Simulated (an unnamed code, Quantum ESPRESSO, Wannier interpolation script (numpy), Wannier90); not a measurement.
# Turning the moments of 1 ML V on Ru(0001), fcc site, 1 substrate layers

The moments of 1 ML V on Ru(0001), fcc site, 1 substrate layers are set along different axes. Does the Hall vector follow them, and does its size change?

Calculated with the unnamed code; PBE, plane waves, spinors with spin–orbit coupling; Wannier interpolation.

Most raw output is cut from this account.

### Step 1. The structure

The cell holds 2 atoms: 1 Ru and 1 V. Its edges and angles: a = 2.706 Å, b = 2.706 Å, c = 16.193 Å, α = 90.0°, β = 90.0°, γ = 120.0°. pseudomorphic film on a typed substrate lattice, hard-sphere layer spacings, unrelaxed, 14 A of vacuum. Vacuum lies along c.

 

### Step 2. Self-consistent run, the unnamed code

Anomalous and spin Hall currents need spin–orbit coupling here, so the states are spinors from the start. The run fixes the density and the energy scale for the windows of the Wannier step. With the coupling on, the direction of the moments lowers the symmetry and decides which components may be finite. A path through the zone is solved too, as a test for the model.

Starting order: parallel moments, majority spin along (0.00, 0.00, 1.00).

Input file input.yaml:

```yaml
crystal:
  lattice:
    - [2.7058, 0.0, 0.0]
    - [-1.3529, 2.343292, 0.0]
    - [0.0, 0.0, 16.193458]
  atoms:
    - { symbol: Ru, position: [0.0, 0.0, 0.432273], spin: 1.5, spin_axis: [0.0, 0.0, 1.0] }
    - { symbol: V, position: [0.666667, 0.333333, 0.567727], spin: 1.5, spin_axis: [0.0, 0.0, 1.0] }
kpoints:
  mp_grid: { grid: [9, 9, 1] }
  band_path:
    path:
      - [0.0, 0.0, 0.0]
      - [0.499999963, 4.93e-08, 0.0]
      - [0.3333333087, 0.3333334073, 0.0]
      - [0.0, 0.0, 0.0]
    npoints: 15
scf:
  occupations: { method: fermi_dirac, width: 0.05 }
  n_extra_bands: 25
  max_iter: 120
hamiltonian:
  xc: pbe
  pseudopotentials: { kind: nc_fr }
magnetization:
  noncollinear: true
  spin_orbit: true
basis:
  ecutwfc: 910.0
output:
  write_bands: true
  eigenvalues: true
checkpoint:
  write: ck
```

The run is started by

```console
$ dft run input.yaml --threads 2 --pin off --max-ram 6144MiB --backend cpu --events-out ev --progress --plain --runs-dir out
```

Wall time 2 min (2 threads of Arm Neoverse V2, shared host); peak memory 1.1 GiB; 4.1 min of CPU time.

This step gave:

```
Fermi energy  : 2.042 eV
magnetization : 1.333 μB
```

The run ends ferromagnetic; some typed moments changed sign, turned or fell under 0.15 μB.

The cutoff lies under the one recommended for these potentials, to save time; total energies need not be converged at it.

### Step 3. Wannier functions

The dense sums are done on a tight-binding model made from this coarse mesh. The frozen window covers the Fermi energy, where the model has to be best; the outer window reaches high to give the trial orbitals states to project on.

Trial orbitals: Ru 5s, Ru 5p, Ru 4d, V 4s, V 4p and V 3d (36 spinor functions). The windows are counted from the Fermi energy of the run before: outer to 38.0 eV above it, frozen to 3.0 eV.

input.yaml, the sections that differ from step 2:

```yaml
kpoints:
  mp_grid: { grid: [9, 9, 1] }
checkpoint:
  read: ck
  post_process_only: true
output:
  wannier:
    kmesh: [6, 6, 1]
    projections:
      - { species: Ru, l: s, shell: 5 }
      - { species: Ru, l: p, shell: 5 }
      - { species: Ru, l: d, shell: 4 }
      - { species: V, l: s, shell: 4 }
      - { species: V, l: p, shell: 4 }
      - { species: V, l: d, shell: 3 }
    seedname: w
    disentanglement:
      window: [-4.11, 40.04]
      frozen_window: [-4.11, 5.04]
      conv_tol: 1.0e-07
      mix: 1.0
    minimise: true
    conv_tol: 1.0e-05
    max_iter: 1500
    write_tb: true
    ahc: { kmesh: [18, 18, 1], sigma_tolerance_s_per_cm: 10.0 }
# crystal, scf, hamiltonian, magnetization, basis: as in step 2
```

Wall time 8.8 min (2 threads); peak memory 2.4 GiB; 17 min of CPU time.

Read from the output:

| Property | Result |
| --- | --- |
| gauge-invariant spread | 28.19 Å² |
| total spread | 29.64 Å² |
| line searches of the spread | 36 |
| subspace iterations | 2812 |
| mean miss of frozen states between mesh points | 0.01020 eV |

The run warns that some states missed the solver's threshold; the test on the path below shows whether that reached the model.

### Step 4. Berry-phase sums

Now the model is summed over the zone. Several meshes show the convergence; the finer ones use the symmetry of the state to skip equivalent points.

A script picks the subspace from the projections, lowers the spread by a short descent, and takes spin and orbital operators from the orthonormalised projections. Pairs of states closer than 0.02 eV are damped in the spin and orbital sums (the key broadening serves the optics alone). Meshes are rounded to multiples of the Wannier mesh, and the results are averaged over the point group, which imposes its zeros and equalities. The tops of the windows are set anew from the energies on the Wannier mesh. The key l_leaves_out drops the listed p shells from the orbital operator. The cell holds 16.2 Å along the normal, vacuum included. Logs give S/cm of that cell; tables and results give the sheet's conductance, and components with a current or field along the normal have no meaning. The axis is that of the majority spin, which the programs print as a positive magnetization.

Input file berry.in:

```
seed = w
model = projections
fermi_energy = 2.04165
temperature = 300
threads = 2
electrons = 13
moments = -0.000 0.000 -0.040  0.000 0.000 1.006
meshes = 54 54 1  114 114 1  168 168 1
reduce_mesh = true
outer_window = -4.11 40.01
frozen_window = -4.11 5.04
subspace_iterations = 15
spread_steps = 150
start = atomic
l_leaves_out = 2 5  # p shells of the metals
broadening = 0.1
plane = -0.5 -0.5 -0.0  1 0 0  0 1 0
plane_points = 61
node_window = 0.2
node_mesh = 14
tight_binding_limit = true
bands_file = bands.tsv
path = 0 0 0  0.49999996 4.93e-08 0  0.33333331 0.33333341 0  0 0 0
check_window = 1.5
```

The run is started by

```console
$ python berry.py berry.in
```

It took 35 s on 2 threads; peak memory 0.61 GiB.

Counting electrons on the dense mesh moves the Fermi energy by +46 meV from the typed one; the mesh and smearing of the self-consistent run and the miss of the model all enter. All sums of the script use the moved value.

The model follows the run's bands within 1.5 eV of the Fermi energy to 9.9 meV r.m.s. and 55 meV at worst, inside the 50 and 400 meV that were set as limits.

On the meshes from coarse to fine the Hall conductance at 300 K reads 0.080, -0.250 and -0.225 e²/h. The last step changes it by about 11 %, so the sum is not converged.

On the meshes from coarse to fine the spin Hall component z:xy at 300 K reads -0.027, -0.001 and 0.002 (hbar/e) e²/h. The value is small, and the last step changes it by about 0.003.

T = 300 K, mesh [168, 168, 1]. The anomalous Hall conductivity, xy by shift of the Fermi energy, zero at the neutral filling:

| shift of the Fermi energy (eV) | anomalous Hall conductivity, xy (e²/h) |
| --- | --- |
| -1.50 | 0.768 |
| -1.35 | 0.262 |
| -1.20 | 1.03 |
| -1.05 | -0.109 |
| -0.95 | -1.23 |
| -0.80 | 0.142 |
| -0.65 | 0.663 |
| -0.50 | 0.171 |
| -0.35 | 1.52 |
| -0.20 | 0.632 |
| -0.05 | 0.167 |
| 0.00 | -0.225 |
| 0.05 | -0.457 |
| 0.20 | -0.651 |
| 0.35 | -0.502 |
| 0.50 | -0.695 |
| 0.65 | -0.11 |
| 0.80 | -1.00 |
| 0.95 | -0.383 |
| 1.05 | -0.284 |
| 1.20 | -0.035 |
| 1.35 | -1.03 |
| 1.50 | -0.867 |

T = 300 K, mesh [168, 168, 1]. Spin Hall conductivity, z:xy against shift of the Fermi energy, zero at the neutral filling:

shift of the Fermi energy (eV), spin Hall conductivity, z:xy ((hbar/e) e²/h) and a bar from the least value:
```
    -1.50     -0.242 #####
    -1.40      0.039 ############
    -1.35      0.153 ###############
    -1.25      0.261 ##################
    -1.20     -0.104 ########
    -1.10     -0.410 
    -1.00     -0.102 ########
    -0.95      0.076 #############
    -0.85      0.640 #############################
    -0.75      0.292 ###################
    -0.70      0.081 #############
    -0.60      0.101 ##############
    -0.55      0.161 ################
    -0.45     -0.226 #####
    -0.35      0.094 ##############
    -0.30      0.164 ################
    -0.20     -0.319 ##
    -0.10     -0.118 ########
    -0.05     -0.011 ###########
     0.00      0.002 ###########
     0.05      0.059 #############
     0.10      0.013 ###########
     0.20      0.054 #############
     0.30     -0.051 ##########
     0.35     -0.154 #######
     0.45     -0.357 #
     0.55     -0.403 
     0.60     -0.303 ###
     0.70     -0.207 ######
     0.75     -0.051 ##########
     0.85     -0.130 ########
     0.95     -0.149 #######
     1.00     -0.095 #########
     1.10      0.034 ############
     1.20      0.000 ###########
     1.25      0.081 #############
     1.35      0.665 #############################
     1.40      0.694 ##############################
     1.50      0.512 #########################
```

### Step 5. The state with spin–orbit coupling, the unnamed code

The moments are set along another axis, and the chain is run anew.

Starting order: parallel moments, majority spin along (1.00, 0.00, 0.00).

input.yaml, the sections that differ from step 3:

```yaml
crystal:
  lattice:
    - [2.7058, 0.0, 0.0]
    - [-1.3529, 2.343292, 0.0]
    - [0.0, 0.0, 16.193458]
  atoms:
    - { symbol: Ru, position: [0.0, 0.0, 0.432273], spin: 1.5, spin_axis: [1.0, 0.0, 0.0] }
    - { symbol: V, position: [0.666667, 0.333333, 0.567727], spin: 1.5, spin_axis: [1.0, 0.0, 0.0] }
kpoints:
  mp_grid: { grid: [9, 9, 1] }
  band_path:
    path:
      - [0.0, 0.0, 0.0]
      - [0.499999963, 4.93e-08, 0.0]
      - [0.3333333087, 0.3333334073, 0.0]
      - [0.0, 0.0, 0.0]
    npoints: 15
output:
  write_bands: true
  eigenvalues: true
checkpoint:
  write: ck
# scf, hamiltonian, magnetization, basis: as in step 3
```

The run is started by

```console
$ dft run input.yaml --threads 2 --pin off --max-ram 6144MiB --backend cpu --events-out ev --progress --plain --runs-dir out
```

Run time: 4 min. Hardware: 2 threads; peak memory 1.3 GiB; 8 min of CPU time.

This step gave:

```
Fermi energy  : 2.041 eV
magnetization : 1.338 μB
```

The run ends ferromagnetic; some typed moments changed sign, turned or fell under 0.15 μB.

### Step 6. Overlaps and projections

The Wannier step is made anew for this run.

Trial orbitals: Ru 5s, Ru 5p, Ru 4d, V 4s, V 4p and V 3d (36 spinor functions). The windows are counted from the Fermi energy of the run before: outer to 38.0 eV above it, frozen to 3.0 eV.

input.yaml, the sections that differ from step 5:

```yaml
kpoints:
  mp_grid: { grid: [9, 9, 1] }
checkpoint:
  read: ck
  post_process_only: true
output:
  wannier:
    kmesh: [6, 6, 1]
    projections:
      - { species: Ru, l: s, shell: 5 }
      - { species: Ru, l: p, shell: 5 }
      - { species: Ru, l: d, shell: 4 }
      - { species: V, l: s, shell: 4 }
      - { species: V, l: p, shell: 4 }
      - { species: V, l: d, shell: 3 }
    seedname: w
    disentanglement: { window: [-4.11, 40.04], frozen_window: [-4.11, 5.04] }
# crystal, scf, hamiltonian, magnetization, basis: as in step 5
```

Elapsed: 13 min, on 2 threads; peak memory 2.6 GiB; 26 min of CPU time.

The run warns that some states missed the solver's threshold; the test on the path below shows whether that reached the model.

The run wrote the overlaps, projections and energies for the next step.

### Step 7. Interpolation on dense meshes

The script again builds its own model from the overlaps and sums it.

Input file berry.in:

```
seed = w
model = projections
fermi_energy = 2.04061
temperature = 300
threads = 2
electrons = 13
moments = -0.039 -0.000 -0.000  1.009 0.000 -0.000
meshes = 42 42 1  90 90 1  132 132 1
reduce_mesh = true
outer_window = -4.11 40.00
frozen_window = -4.11 5.04
subspace_iterations = 15
spread_steps = 150
start = atomic
l_leaves_out = 2 5  # p shells of the metals
broadening = 0.05
plane = -0.5 -0.5 -0.0  1 0 0  0 1 0
plane_points = 61
node_window = 0.2
node_mesh = 14
tight_binding_limit = true
bands_file = bands.tsv
path = 0 0 0  0.49999996 4.93e-08 0  0.33333331 0.33333341 0  0 0 0
check_window = 1.5
```

The run is started by

```console
$ python berry.py berry.in
```

It took 41 s on 2 threads; peak memory 0.61 GiB; 65 s of CPU time.

Counting electrons on the dense mesh moves the Fermi energy by +48 meV from the typed one; the mesh and smearing of the self-consistent run and the miss of the model all enter. All sums of the script use the moved value.

The model follows the run's bands within 1.5 eV of the Fermi energy to 6.3 meV r.m.s. and 48 meV at worst, inside the 50 and 400 meV that were set as limits.

The magnetic point group allows no Hall current in the plane, so the Hall and Nernst sums vanish at every filling.

### Step 8. Trends

| run | Hall conductance, xy (e²/h) | miss along the path near the Fermi energy, r.m.s. (eV) | core-minutes |
| --- | --- | --- | --- |
| spin along (0.00, 0.00, 1.00) | -0.225 | 0.00993 | 23 |
| spin along (1.00, 0.00, 0.00) | 0 | 0.00629 | 36 |

### Step 9. Outcome

* Hall conductance, xy, spin along (0.00, 0.00, 1.00): -0.225 e²/h, in doubt
* Hall conductance, xy, spin along (1.00, 0.00, 0.00): 0 e²/h

The sheet's Hall conductance is -0.225 e²/h with the spin along the normal and 0 e²/h with it in the plane, where the symmetry of this direction forbids it at every filling. In doubt for spin along (0.00, 0.00, 1.00): the Hall value (not converged in the mesh; a trial orbital is missing at some k-point) and the spin Hall value (its sign changes between the meshes; on the coarsest mesh the averaging over the point group removed a part that isn't small against it; a trial orbital is missing at some k-point). Some of the Wannier steps also ran the program's own minimisation, which adds to their cost and isn't used in the sums. The free energy is lowest for spin along (1.00, 0.00, 0.00), by 0.100 meV a cell; on these meshes that difference is a rough guide at best. Only the intrinsic part is computed; wherever there are carriers, scattering adds side-jump and skew parts of either sign. The typed pattern was not held in full, so the values belong to the state that it reached, which need be neither the lowest nor the measured one. The atoms were not relaxed.

[Logs and program files are shortened in this print: banners, set-up blocks, solver, clock and traceback lines can be left out without a mark of their own.]

[Logs are printed without paths, hosts, clocks, repeated set-up lines and the standing remarks that a program may print on its own settings, such as how far it seeks lower states.]

[Hosts, paths, dates, database ids (printed as entryN), source tags and the programs' standing remarks are cut or masked in the printed files.]

[Where a cell is said to come from a database of computed structures, the database is the Materials Project.]

[Lattice constants of own cells that a recipe calls measured were typed without a cited source.]

[This study's Quantum ESPRESSO runs used version 7.5.]
